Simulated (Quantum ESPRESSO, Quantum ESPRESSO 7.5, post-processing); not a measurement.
# Complex bands of CsPbCl3 (cubic perovskite type) under compression and tension

Aim: the equilibrium lattice constant of CsPbCl3 (cubic perovskite type), and how gap and tunnelling decay along [001] change around it.

Calculated with Quantum ESPRESSO 7.5; plane-wave DFT, PBE, GBRV ultrasoft pseudopotentials.

This is a report of a sequence of runs, with most program output left out.

### 1. Starting point

Symmetry: Pm-3m, No. 221, cubic system. Conventional cell: a = 5.456 Å, b = 5.456 Å, c = 5.456 Å, α = 90.00°, β = 90.00°, γ = 90.00°. Cs has 12 Cl at 3.86 Å nearest. Nearest to Cl lie 2 Pb at 2.73 Å and 4 Cs at 3.86 Å. Nearest to Pb lie 6 Cl at 2.73 Å. Farther neighbours and most contacts between anions are not listed.

### 2. SCF with pw.x, a = 5.456 Å

pwcond needs a cell whose third axis lies along the current and stands perpendicular to the other two.

Input file a0.scf.in:

```
&control
  prefix = 'a0.scf'
  outdir = './out'
  pseudo_dir = './pseudo'
  calculation = 'scf'
  tprnfor = .true.
/
&system
  ibrav = 0
  nat = 5
  ntyp = 3
  ecutwfc = 40
  ecutrho = 200
  occupations = 'fixed'
  nbnd = 26
/
&electrons
  conv_thr = 1e-09
  mixing_beta = 0.6
  electron_maxstep = 120
/
ATOMIC_SPECIES
  Cs  132.9055  cs_pbe_v1.uspp.F.UPF
  Cl  35.4500  cl_pbe_v1.4.uspp.F.UPF
  Pb  207.2000  pb_pbe_v1.uspp.F.UPF
CELL_PARAMETERS angstrom
  5.45600000000000 0.00000000000000 0.00000000000000
  0.00000000000000 5.45600000000000 0.00000000000000
  0.00000000000000 0.00000000000000 5.45600000000000
ATOMIC_POSITIONS crystal
  Cs  0.000000000000 0.000000000000 0.000000000000
  Cl  0.500000000000 0.500000000000 0.000000000000
  Pb  0.500000000000 0.500000000000 0.500000000000
  Cl  0.500000000000 0.000000000000 0.500000000000
  Cl  0.000000000000 0.500000000000 0.500000000000
K_POINTS automatic
  6 6 6 0 0 0
```

On the command line:

```bash
OMP_NUM_THREADS=1 mpirun -n 4 pw.x -nk 4 -in a0.scf.in > a0.scf.out
```

Wall time 25 s (4 MPI ranks of Intel Xeon Platinum 8375C at 2.90GHz (Ice Lake), shared host); peak memory 0.51 GiB.

Numbers from this step:

```
free energy                          : -4457.7237 eV
valence top, on the run's zero       : 5.489 eV
conduction bottom, on the run's zero : 7.028 eV
gap by band count                    : 1.539 eV
```

### 3. Complex bands with pwcond.x, a = 5.456 Å

ikind = 0 solves one period of the crystal for all kz, real and complex, at each energy and k across. ewind and epsproj trim the two-dimensional plane-wave basis; nz1 sets the subslabs.

Input file a0.cbs.in:

```
&inputcond
  outdir = './out'
  prefixl = 'a0.scf'
  band_file = 'a0.cbs'
  ikind = 0
  ewind = 4.0
  epsproj = 1e-05
  nz1 = 7
  energy0 = 7.02
  denergy = -0.27
/
3
  0.00000000 0.00000000 1.00000000
  0.50000000 0.00000000 1.00000000
  0.50000000 0.50000000 1.00000000
31
```

On the command line:

```bash
OMP_NUM_THREADS=1 mpirun -n 4 pwcond.x -in a0.cbs.in > a0.cbs.out
```

It took 11 min on 4 MPI ranks; peak memory 0.47 GiB.

Read from the output:

| Property | Result |
| --- | --- |
| peak of the smallest κ at (1/2, 0) | 0.165 Å⁻¹ |
| peak of the smallest κ at (1/2, 1/2) | 0.102 Å⁻¹ |

K across = (0, 0) in the cell's reciprocal vectors; values within 0.0025 1/Å of each other count once, columns are sorted by size at each energy, a dash where no further value was kept. The Im kz of the slowest decaying states by energy, zero at the highest filled level of the SCF mesh:

```tsv
energy (eV)	decay 1 (Å⁻¹)	decay 2 (Å⁻¹)	decay 3 (Å⁻¹)
-1.08	0.171	0.498	0.611
-0.81	0.185	0.496	0.61
-0.54	0.195	0.492	0.605
-0.27	0.202	0.484	0.599
0.00	0.206	0.474	0.59
0.27	0.207	0.461	0.579
0.54	0.206	0.446	0.565
0.81	0.202	0.428	0.55
1.08	0.196	0.407	0.532
1.35	0.188	0.382	0.512
1.62	0.176	0.353	0.489
1.89	0.161	0.319	0.463
2.16	0.14	0.278	0.433
2.43	0.112	0.226	0.399
2.70	0.067	0.149	0.358
2.97	0.308	0.329	0.476
3.24	0.244	0.257	0.444
3.51	0.143	0.148	0.406
3.78	0.04	0.36	0.524
4.05	0.303	0.431	0.718
4.32	0.007	0.084	0.223
4.59	0.006	0.017	0.171
4.86	0.129	0.215	0.479
5.13	0.189	0.243	0.343
5.40	0.067	0.137	0.224
5.67	0.094	0.159	0.244
5.94	0.102	0.141	0.197
6.21	0.037	0.076	0.1
6.48	0.081	0.086	0.187
6.75	0.01	0.056	0.127
7.02	0.064	0.158	0.242
```

K across = (1/2, 0) in the cell's reciprocal vectors; values within 0.0025 1/Å of each other count once, columns are sorted by size at each energy, a dash where no further value was kept. Im kz of the slowest decaying states against energy, zero at the highest filled level of the SCF mesh:

```tsv
energy (eV)	decay 1 (Å⁻¹)	decay 2 (Å⁻¹)	decay 3 (Å⁻¹)
-1.08	0.525	0.709	0.772
-0.81	0.085	0.53	0.7
-0.27	0.147	0.525	0.678
0.00	0.159	0.515	0.664
0.54	0.165	0.482	0.634
0.81	0.162	0.458	0.617
1.35	0.142	0.387	0.578
1.62	0.124	0.336	0.556
1.89	0.096	0.262	0.532
2.43	0.476	0.614	0.648
2.70	0.443	0.593	0.607
3.24	0.26	0.365	0.515
3.51	0.316	0.321	0.458
4.05	0.167	0.359	0.441
4.32	0.311	0.34	0.362
4.59	0.143	0.198	0.306
5.13	0.097	0.259	0.405
5.40	0.06	0.139	0.205
5.94	0.1	0.123	0.184
6.21	0.079	0.116	0.208
6.75	0.014	0.021	0.186
7.02	0.061	0.105	0.224
```

K across = (1/2, 1/2) in the cell's reciprocal vectors; values within 0.0025 1/Å of each other count once, columns are sorted by size at each energy, a dash where no further value was kept. Table of Im kz of the slowest decaying states by energy, zero at the highest filled level of the SCF mesh:

```tsv
energy (eV)	decay 1 (Å⁻¹)	decay 2 (Å⁻¹)	decay 3 (Å⁻¹)
-1.08	0.224	0.445	0.625
-0.81	0.446	0.631	0.716
-0.54	0.442	0.634	0.752
-0.27	0.433	0.636	0.77
0.00	0.007	0.418	0.635
0.27	0.084	0.396	0.632
0.54	0.101	0.367	0.628
0.81	0.102	0.328	0.621
1.08	0.091	0.273	0.612
1.35	0.064	0.185	0.601
1.62	0.587	0.712	0.779
1.89	0.571	0.689	0.757
2.16	0.553	0.665	0.734
2.43	0.186	0.531	0.637
2.70	0.269	0.507	0.607
3.24	0.362	0.445	0.539
3.51	0.395	0.407	0.501
3.78	0.361	0.428	0.459
4.05	0.304	0.412	0.476
4.32	0.228	0.359	0.428
4.59	0.089	0.295	0.352
4.86	0.025	0.205	0.24
5.13	0.229	0.461	0.562
5.40	0.099	0.447	0.506
5.67	0.184	0.433	0.439
5.94	0.058	0.099	0.225
6.21	0.091	0.143	0.213
6.48	0.05	0.097	0.158
6.75	0.15	0.156	0.279
7.02	0.137	0.171	0.202
```

### 4. Ground state, a = 5.63 Å

a1.scf.in is the input of step 2 with these lines changed:

```diff
@@ -1,3 +1,3 @@
 &control
-  prefix = 'a0.scf'
+  prefix = 'a1.scf'
   outdir = './out'
@@ -26,5 +26,5 @@
 CELL_PARAMETERS angstrom
-  5.45600000000000 0.00000000000000 0.00000000000000
-  0.00000000000000 5.45600000000000 0.00000000000000
-  0.00000000000000 0.00000000000000 5.45600000000000
+  5.63000000000000 0.00000000000000 0.00000000000000
+  0.00000000000000 5.63000000000000 0.00000000000000
+  0.00000000000000 0.00000000000000 5.63000000000000
 ATOMIC_POSITIONS crystal
```

On the command line:

```bash
OMP_NUM_THREADS=1 mpirun -n 4 pw.x -nk 4 -in a1.scf.in > a1.scf.out
```

Elapsed: 26 s, on 4 MPI ranks; peak memory 0.54 GiB.

Numbers from this step:

```
free energy                          : -4458.0047 eV
valence top, on the run's zero       : 3.973 eV
conduction bottom, on the run's zero : 5.974 eV
gap by band count                    : 2.001 eV
```

### 5. Complex bands with pwcond.x, a = 5.63 Å

a1.cbs.in is the input of step 3 with these lines changed:

```diff
@@ -2,4 +2,4 @@
   outdir = './out'
-  prefixl = 'a0.scf'
-  band_file = 'a0.cbs'
+  prefixl = 'a1.scf'
+  band_file = 'a1.cbs'
   ikind = 0
```

On the command line:

```bash
OMP_NUM_THREADS=1 mpirun -n 4 pwcond.x -in a1.cbs.in > a1.cbs.out
```

It took 10 min on 4 MPI ranks; peak memory 0.49 GiB.

Numbers from this step:

- peak of the smallest κ at (1/2, 0): 0.179 Å⁻¹
- peak of the smallest κ at (1/2, 1/2): 0.13 Å⁻¹

K across = (0, 0) in the cell's reciprocal vectors; values within 0.0025 1/Å of each other count once, columns are sorted by size at each energy, a dash where no further value was kept. Table of Im kz of the slowest decaying states by energy, zero at the highest filled level of the SCF mesh:

```tsv
energy (eV)	decay 1 (Å⁻¹)	decay 2 (Å⁻¹)	decay 3 (Å⁻¹)
-1.08	0.151	0.498	0.613
-0.81	0.174	0.506	0.622
-0.54	0.19	0.509	0.627
-0.27	0.201	0.508	0.628
0.00	0.209	0.504	0.626
0.27	0.213	0.497	0.621
0.54	0.214	0.487	0.613
0.81	0.213	0.474	0.604
1.08	0.209	0.458	0.592
1.35	0.203	0.439	0.577
1.62	0.194	0.418	0.561
1.89	0.181	0.392	0.542
2.16	0.165	0.362	0.521
2.43	0.142	0.327	0.497
2.70	0.111	0.284	0.469
3.24	0.148	0.401	0.434
3.51	0.358	0.384	0.524
3.78	0.305	0.324	0.495
4.05	0.042	0.233	0.245
4.32	0.047	0.106	0.111
4.59	0.375	0.49	0.565
4.86	0.017	0.097	0.314
5.13	0.172	0.216	0.241
5.40	0.099	0.113	0.215
5.67	0.007	0.187	0.227
5.94	0.084	0.118	0.212
6.21	0.044	0.101	0.165
6.48	0.103	0.111	0.16
6.75	0.091	0.118	0.148
7.02	0.026	0.063	0.175
```

### 6. SCF with pw.x, a = 5.804 Å

a2.scf.in is the input of step 4 with these lines changed:

```diff
@@ -1,3 +1,3 @@
 &control
-  prefix = 'a1.scf'
+  prefix = 'a2.scf'
   outdir = './out'
@@ -26,5 +26,5 @@
 CELL_PARAMETERS angstrom
-  5.63000000000000 0.00000000000000 0.00000000000000
-  0.00000000000000 5.63000000000000 0.00000000000000
-  0.00000000000000 0.00000000000000 5.63000000000000
+  5.80400000000000 0.00000000000000 0.00000000000000
+  0.00000000000000 5.80400000000000 0.00000000000000
+  0.00000000000000 0.00000000000000 5.80400000000000
 ATOMIC_POSITIONS crystal
```

On the command line:

```bash
OMP_NUM_THREADS=1 mpirun -n 4 pw.x -nk 4 -in a2.scf.in > a2.scf.out
```

Elapsed: 15 s, on 4 MPI ranks; peak memory 0.45 GiB; 59 s of CPU time.

Read from the output:

| Property | Result |
| --- | --- |
| free energy | -4458.0254 eV |
| valence top, on the run's zero | 2.687 eV |
| conduction bottom, on the run's zero | 5.025 eV |
| gap by band count | 2.338 eV |

The run needed 8 iterations to bring the estimated error under 1e-09 Ry.

### 7. Complex bands with pwcond.x, a = 5.804 Å

a2.cbs.in is the input of step 5 with these lines changed:

```diff
@@ -2,4 +2,4 @@
   outdir = './out'
-  prefixl = 'a1.scf'
-  band_file = 'a1.cbs'
+  prefixl = 'a2.scf'
+  band_file = 'a2.cbs'
   ikind = 0
```

On the command line:

```bash
OMP_NUM_THREADS=1 mpirun -n 4 pwcond.x -in a2.cbs.in > a2.cbs.out
```

It took 8 min on 4 MPI ranks; peak memory 0.51 GiB; 32 min of CPU time.

Numbers from this step:

```
peak of the smallest κ at (1/2, 0)   : 0.19 Å⁻¹
peak of the smallest κ at (1/2, 1/2) : 0.151 Å⁻¹
```

K across = (0, 0) in the cell's reciprocal vectors; values within 0.0025 1/Å of each other count once, columns are sorted by size at each energy, a dash where no further value was kept. The Im kz of the slowest decaying states by energy, zero at the highest filled level of the SCF mesh:

```tsv
energy (eV)	decay 1 (Å⁻¹)	decay 2 (Å⁻¹)	decay 3 (Å⁻¹)
-1.08	0.112	0.464	0.575
-0.81	0.154	0.491	0.606
-0.54	0.179	0.507	0.625
-0.27	0.196	0.516	0.636
0.00	0.208	0.519	0.642
0.27	0.215	0.518	0.643
0.54	0.219	0.513	0.642
0.81	0.22	0.505	0.637
1.08	0.218	0.494	0.63
1.35	0.213	0.48	0.62
1.62	0.206	0.462	0.609
1.89	0.195	0.442	0.595
2.16	0.18	0.418	0.578
2.43	0.161	0.39	0.559
2.70	0.134	0.357	0.538
3.24	0.269	0.487	0.533
3.51	0.204	0.456	0.496
3.78	0.085	0.42	0.454
4.05	0.377	0.406	0.562
4.32	0.051	0.325	0.348
4.59	0.05	0.256	0.273
4.86	0.145	0.155	0.461
5.13	0.034	0.341	0.439
5.40	0.046	0.136	0.395
5.67	0.185	0.25	0.376
5.94	0.036	0.146	0.22
6.21	0.086	0.101	0.207
6.48	0.107	0.143	0.242
6.75	0.107	0.174	0.177
7.02	0.093	0.166	0.196
```

K across = (1/2, 0) in the cell's reciprocal vectors; values within 0.0025 1/Å of each other count once, columns are sorted by size at each energy, a dash where no further value was kept. Im kz of the slowest decaying states against energy, zero at the highest filled level of the SCF mesh:

```tsv
energy (eV)	decay 1 (Å⁻¹)	decay 2 (Å⁻¹)	decay 3 (Å⁻¹)
-1.08	0.386	0.604	0.677
-0.81	0.453	0.667	0.71
-0.54	0.078	0.494	0.72
-0.27	0.137	0.519	0.733
0.00	0.164	0.532	0.725
0.27	0.179	0.537	0.715
0.54	0.187	0.535	0.704
0.81	0.19	0.526	0.692
1.08	0.189	0.511	0.679
1.35	0.184	0.491	0.663
1.62	0.174	0.463	0.647
1.89	0.16	0.426	0.628
2.16	0.141	0.377	0.608
2.43	0.111	0.305	0.586
2.70	0.061	0.175	0.561
2.97	0.534	0.71	0.752
3.24	0.113	0.503	0.675
3.51	0.271	0.468	0.639
3.78	0.348	0.425	0.6
4.05	0.388	0.559	0.572
4.32	0.381	0.494	0.511
4.59	0.295	0.402	0.445
4.86	0.21	0.273	0.427
5.13	0.004	0.377	0.424
5.40	0.279	0.389	0.445
5.67	0.108	0.131	0.251
5.94	0.126	0.28	0.316
6.21	0.126	0.167	0.207
6.48	0.2	0.229	0.246
6.75	0.145	0.152	0.212
7.02	0.091	0.259	0.276
```

K across = (1/2, 1/2) in the cell's reciprocal vectors; values within 0.0025 1/Å of each other count once, columns are sorted by size at each energy, a dash where no further value was kept. Im kz of the slowest decaying states against energy, zero at the highest filled level of the SCF mesh:

```tsv
energy (eV)	decay 1 (Å⁻¹)	decay 2 (Å⁻¹)	decay 3 (Å⁻¹)
-1.08	0.336	0.368	0.592
-0.81	0.376	0.395	0.593
-0.27	0.452	0.649	0.818
0.00	0.01	0.463	0.66
0.54	0.139	0.459	0.672
0.81	0.149	0.447	0.675
1.35	0.145	0.399	0.672
1.62	0.133	0.359	0.667
1.89	0.111	0.301	0.66
2.43	0.638	0.801	0.828
2.70	0.624	0.78	0.806
3.24	0.286	0.586	0.731
3.51	0.341	0.563	0.704
4.05	0.407	0.505	0.642
4.32	0.428	0.469	0.606
4.59	0.426	0.446	0.567
5.13	0.046	0.304	0.474
5.40	0.088	0.2	0.415
5.94	0.194	0.218	0.237
6.21	0.134	0.146	0.47
6.75	0.067	0.174	0.267
7.02	0.08	0.211	0.256
```

### 8. Self-consistent run, a = 5.978 Å

a3.scf.in is the input of step 6 with these lines changed:

```diff
@@ -1,3 +1,3 @@
 &control
-  prefix = 'a2.scf'
+  prefix = 'a3.scf'
   outdir = './out'
@@ -26,5 +26,5 @@
 CELL_PARAMETERS angstrom
-  5.80400000000000 0.00000000000000 0.00000000000000
-  0.00000000000000 5.80400000000000 0.00000000000000
-  0.00000000000000 0.00000000000000 5.80400000000000
+  5.97800000000000 0.00000000000000 0.00000000000000
+  0.00000000000000 5.97800000000000 0.00000000000000
+  0.00000000000000 0.00000000000000 5.97800000000000
 ATOMIC_POSITIONS crystal
```

On the command line:

```bash
OMP_NUM_THREADS=1 mpirun -n 4 pw.x -nk 4 -in a3.scf.in > a3.scf.out
```

Run time: 31 s. Hardware: 4 MPI ranks; peak memory 0.58 GiB.

Numbers from this step:

| Property | Result |
| --- | --- |
| free energy | -4457.8592 eV |
| valence top, on the run's zero | 1.606 eV |
| conduction bottom, on the run's zero | 4.168 eV |
| gap by band count | 2.563 eV |

### 9. Complex bands with pwcond.x, a = 5.978 Å

a3.cbs.in is the input of step 7 with these lines changed:

```diff
@@ -2,4 +2,4 @@
   outdir = './out'
-  prefixl = 'a2.scf'
-  band_file = 'a2.cbs'
+  prefixl = 'a3.scf'
+  band_file = 'a3.cbs'
   ikind = 0
```

On the command line:

```bash
OMP_NUM_THREADS=1 mpirun -n 4 pwcond.x -in a3.cbs.in > a3.cbs.out
```

Run time: 11 min. Hardware: 4 MPI ranks; peak memory 0.53 GiB.

Read from the output:

* peak of the smallest κ at the zone centre: 0.225 Å⁻¹
* energy of the peak at the zone centre: 0.81 eV
* peak of the smallest κ at (1/2, 0): 0.199 Å⁻¹
* peak of the smallest κ at (1/2, 1/2): 0.167 Å⁻¹

K across = (0, 0) in the cell's reciprocal vectors; values within 0.0025 1/Å of each other count once, columns are sorted by size at each energy, a dash where no further value was kept. The Im kz of the slowest decaying states by energy, zero at the highest filled level of the SCF mesh:

```tsv
energy (eV)	decay 1 (Å⁻¹)	decay 2 (Å⁻¹)	decay 3 (Å⁻¹)
-1.08	0.346	0.4	0.446
-0.81	0.12	0.437	0.524
-0.54	0.163	0.482	0.594
-0.27	0.188	0.507	0.623
0.00	0.205	0.521	0.641
0.27	0.215	0.528	0.651
0.54	0.222	0.529	0.656
0.81	0.225	0.526	0.657
1.08	0.224	0.519	0.654
1.35	0.221	0.508	0.649
1.62	0.214	0.495	0.641
1.89	0.204	0.478	0.63
2.16	0.19	0.458	0.618
2.43	0.171	0.434	0.603
2.70	0.146	0.406	0.585
3.24	0.027	0.335	0.543
3.51	0.287	0.518	0.568
3.78	0.224	0.489	0.533
4.05	0.12	0.456	0.495
4.32	0.417	0.452	0.594
4.59	0.062	0.371	0.401
4.86	0.023	0.314	0.339
5.13	0.234	0.256	0.286
5.40	0.023	0.072	0.094
5.67	0.124	0.455	0.516
5.94	0.101	0.116	0.165
6.21	0.057	0.121	0.124
6.48	0.107	0.178	0.201
6.75	0.12	0.201	0.241
7.02	0.111	0.184	0.22
```

### 10. Self-consistent run, a = 6.152 Å

a4.scf.in is the input of step 8 with these lines changed:

```diff
@@ -1,3 +1,3 @@
 &control
-  prefix = 'a3.scf'
+  prefix = 'a4.scf'
   outdir = './out'
@@ -26,5 +26,5 @@
 CELL_PARAMETERS angstrom
-  5.97800000000000 0.00000000000000 0.00000000000000
-  0.00000000000000 5.97800000000000 0.00000000000000
-  0.00000000000000 0.00000000000000 5.97800000000000
+  6.15200000000000 0.00000000000000 0.00000000000000
+  0.00000000000000 6.15200000000000 0.00000000000000
+  0.00000000000000 0.00000000000000 6.15200000000000
 ATOMIC_POSITIONS crystal
```

On the command line:

```bash
OMP_NUM_THREADS=1 mpirun -n 4 pw.x -nk 4 -in a4.scf.in > a4.scf.out
```

Elapsed: 17 s, on 4 MPI ranks; peak memory 0.64 GiB; 69 s of CPU time.

This step gave:

```
free energy                          : -4457.5617 eV
valence top, on the run's zero       : 0.7018 eV
conduction bottom, on the run's zero : 3.392 eV
gap by band count                    : 2.690 eV
```

### 11. Complex bands with pwcond.x, a = 6.152 Å

a4.cbs.in is the input of step 9 with these lines changed:

```diff
@@ -2,4 +2,4 @@
   outdir = './out'
-  prefixl = 'a3.scf'
-  band_file = 'a3.cbs'
+  prefixl = 'a4.scf'
+  band_file = 'a4.cbs'
   ikind = 0
```

On the command line:

```bash
OMP_NUM_THREADS=1 mpirun -n 4 pwcond.x -in a4.cbs.in > a4.cbs.out
```

The job ended after 11 min (4 MPI ranks; peak memory 0.57 GiB).

Read from the output:

| Quantity | Value |
| --- | --- |
| peak of the smallest κ at the zone centre | 0.228 Å⁻¹ |
| energy of the peak at the zone centre | 1.08 eV |
| peak of the smallest κ at (1/2, 0) | 0.206 Å⁻¹ |
| peak of the smallest κ at (1/2, 1/2) | 0.179 Å⁻¹ |

K across = (0, 0) in the cell's reciprocal vectors; values within 0.0025 1/Å of each other count once, columns are sorted by size at each energy, a dash where no further value was kept. The Im kz of the slowest decaying states by energy, zero at the highest filled level of the SCF mesh:

```tsv
energy (eV)	decay 1 (Å⁻¹)	decay 2 (Å⁻¹)	decay 3 (Å⁻¹)
-1.08	0.215	0.317	0.426
-0.81	0.222	0.247	0.314
-0.27	0.178	0.475	0.575
0.00	0.2	0.508	0.624
0.54	0.223	0.536	0.66
0.81	0.227	0.538	0.667
1.35	0.225	0.529	0.668
1.62	0.219	0.518	0.663
1.89	0.209	0.504	0.656
2.43	0.176	0.465	0.633
2.70	0.15	0.441	0.618
3.24	0.026	0.378	0.582
3.51	0.337	0.56	0.616
4.05	0.219	0.507	0.553
4.32	0.094	0.474	0.516
4.59	0.06	0.437	0.469
5.13	0.132	0.337	0.369
5.40	0.262	0.296	0.614
5.94	0.128	0.167	0.216
6.21	0.148	0.189	0.355
6.75	0.146	0.204	0.213
7.02	0.131	0.144	0.238
```

### 12. The series side by side

Energy, gap and decay by lattice constant:

```tsv
a (Å)	energy over the lowest (eV a cell)	gap on the mesh (eV)	slowest κ at mid-gap (1/Å)	at k across	peak of κ at the zone centre (1/Å)
5.456	0.302	1.54	0.102	(1/2, 1/2)	-
5.630	0.021	2.00	0.129	(1/2, 1/2)	-
5.804	0.000	2.34	0.149	(1/2, 1/2)	-
5.978	0.166	2.56	0.165	(1/2, 1/2)	0.225
6.152	0.464	2.69	0.177	(1/2, 1/2)	0.228
```

### 13. The arithmetic

Through 10 Å of barrier T ∝ exp(−2κd) is exp(−20 × 0.102) = 0.13 at a = 5.456 Å and exp(−20 × 0.177) = 0.029 at 6.152 Å, interfaces aside.

### 14. Summary of results

```yaml
lattice_constant_of_least_energy: 5.731 Å
at_a_5p456_a_gap_slowest_decay_at_mid_gap: 1.54 eV, 0.102 1/Å
at_a_5p630_a_gap_slowest_decay_at_mid_gap: 2.00 eV, 0.129 1/Å
at_a_5p804_a_gap_slowest_decay_at_mid_gap: 2.34 eV, 0.149 1/Å
at_a_5p978_a_gap_slowest_decay_at_mid_gap: 2.56 eV, 0.165 1/Å
at_a_6p152_a_gap_slowest_decay_at_mid_gap: 2.69 eV, 0.177 1/Å
```

**Reading.** At a = 5.804 Å, the point nearest the energy minimum, the gap is 2.34 eV and the slowest state decays with κ = 0.149 1/Å at mid-gap (PBE, GBRV ultrasoft). A third-order Birch-Murnaghan fit puts the least energy at a = 5.731 Å. As the lattice grows from 5.46 to 6.15 Å the gap rises (1.54 to 2.69 eV) and the slowest decay at mid-gap rises (0.102 to 0.177 1/Å). Of the three points across the current, the slowest decay belongs to (1/2, 1/2) throughout. In a two-band model κ at mid-gap is 0.5123 √(m* E_g/4) with m* in electron masses; the values here ask for m* of 0.10 to 0.18, while κ/E_g runs from 0.064 to 0.066 1/(Å eV). κ at mid-gap is interpolated between grid points. Where the gap is indirect this mass is a fitting number, not a band mass. The cubic structure is imposed; its stability was not tested, and many such compounds tilt or take other structures. Only three points across the current were solved, and the gap is that of the SCF mesh. A semilocal gap is too small, and so are decay constants deep inside it. Spin-orbit coupling is left out; depending on the atoms that carry the levels of interest, it can split and shift them by tenths of an eV to an eV or more.

[Logs are printed without paths, hosts, clocks, repeated set-up lines and the standing remarks that a program may print on its own settings, such as how far it seeks lower states.]

[Hosts, paths, dates, database ids (printed as entryN), source tags and the programs' standing remarks are cut or masked in the printed files.]

[Maps of the electrostatic potential energy from the unnamed code leave out the sawtooth potential of an applied field or a dipole correction, so their vacuum need not be flat; planar profiles and work functions include it.]
